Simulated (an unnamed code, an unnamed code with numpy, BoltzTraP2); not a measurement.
# LuInN2 (invented, alpha-NaFeO2 type): Seebeck coefficient, 600 K against p-type doping, fitted and tested on a withheld row

System: LuInN2 (invented, alpha-NaFeO2 type), 1 In, 1 Lu and 2 N in the cell, space group R-3m. Cell as run: a = 5.706, b = 5.706, c = 5.706 Å, angles 34.5, 34.5, 34.5°, 4 atoms. From the study “Band extrema and thermoelectric coefficients of LuInN2 (invented, alpha-NaFeO2 type)”.

Method: DFT PBE, scalar-relativistic, plane waves, PAW (unnamed code). Settings shared by all rows: cutoff 420 eV. Semilocal functionals usually give gaps that are too small, and light masses that are too light along with them. Spin–orbit coupling is left out, which can shift and split bands of the heavier elements. The structure was built on a prototype and is not known to exist; its stability against other structures was not tested.

Boltzmann transport in rigid bands with a constant relaxation time, without phonon drag. Mean of the diagonal.

Results; the value marked ? is withheld:

| p-type doping (cm⁻³) | Seebeck coefficient, 600 K (μV/K) |
| --- | --- |
| 1.000e17 | 916.5 |
| 1.000e18 | 718.1 |
| 3.000e18 | ? |
| 1.000e19 | 519.8 |
| 3.000e19 | 425.3 |
| 1.000e20 | 322.1 |
| 3.000e20 | 229.2 |
| 1.000e21 | 134.3 |

**Question.** What Seebeck coefficient, 600 K should the row at p-type doping = 3.000e18 cm⁻³ hold? Fit a suitable law to the other rows.

**Law.** For a non-degenerate semiconductor the Seebeck coefficient moves by (k/e) ln 10 = 198 μV/K for each decade of carriers, a straight line in log10 n. Only rows with |S| over 200 μV/K (a picked bound, near the onset of degeneracy) and past any maximum of |S| are used. In symbols, S = c0 + c1 log10 n, with Seebeck coefficient, 600 K in μV/K.

**Fit.** Least squares on 6 rows: the means are 18.9923 for log10 n and 521.833 for the value; the sums about the means are Sxx = 8.40871 and Sxy = -1663.6. So c1 = Sxy/Sxx = -197.842 and c0 = 521.833 − c1 × 18.9923 = 4279.32.

| p-type doping (cm⁻³) | log10 n | computed | fit | computed − fit |
| --- | --- | --- | --- | --- |
| 1.000e17 | 17 | 916.5 | 916.01 | 0.49 |
| 1.000e18 | 18 | 718.1 | 718.16 | -0.06 |
| 1.000e19 | 19 | 519.8 | 520.32 | -0.52 |
| 3.000e19 | 19.477 | 425.3 | 425.95 | -0.65 |
| 1.000e20 | 20 | 322.1 | 322.48 | -0.38 |
| 3.000e20 | 20.477 | 229.2 | 228.11 | 1.09 |

The slope is -198 μV/K a decade, 100 % of the non-degenerate 198.

**Prediction.** At p-type doping = 3.000e18 cm⁻³, log10 n = 18.477, so the law predicts 623.79 μV/K. The computed value is 623.5 μV/K, 0.29 below the prediction (under 0.1 % of it). The row lies between fitted rows, so this is an interpolation. The miss is smaller than the rms residual of the fit, 0.62.

Wall times in the study that this comes from, which may hold more runs than are used here (unnamed code, PBE, LuInN2, 4 atoms, cutoff 420 eV), all on 2 threads of Arm Neoverse V2, shared host:

| run | k-mesh | dense mesh | runs | wall time |
| --- | --- | --- | --- | --- |
| SCF | 6×6×6 | – | 1 | 1.4 s |
| cell relaxation | 9×9×9 | – | 3 | 17 to 22 s each |
| SCF, dense-mesh levels and bands, from a saved state | 9×9×9 | 18×18×18 | 1 | 20 s |
| SCF and states at listed k-points, from a saved state | 9×9×9 | – | 3 | 4.5 to 8.1 s each |

[Hosts, paths, dates, database ids (printed as entryN), source tags and the programs' standing remarks are cut or masked in the printed files.]
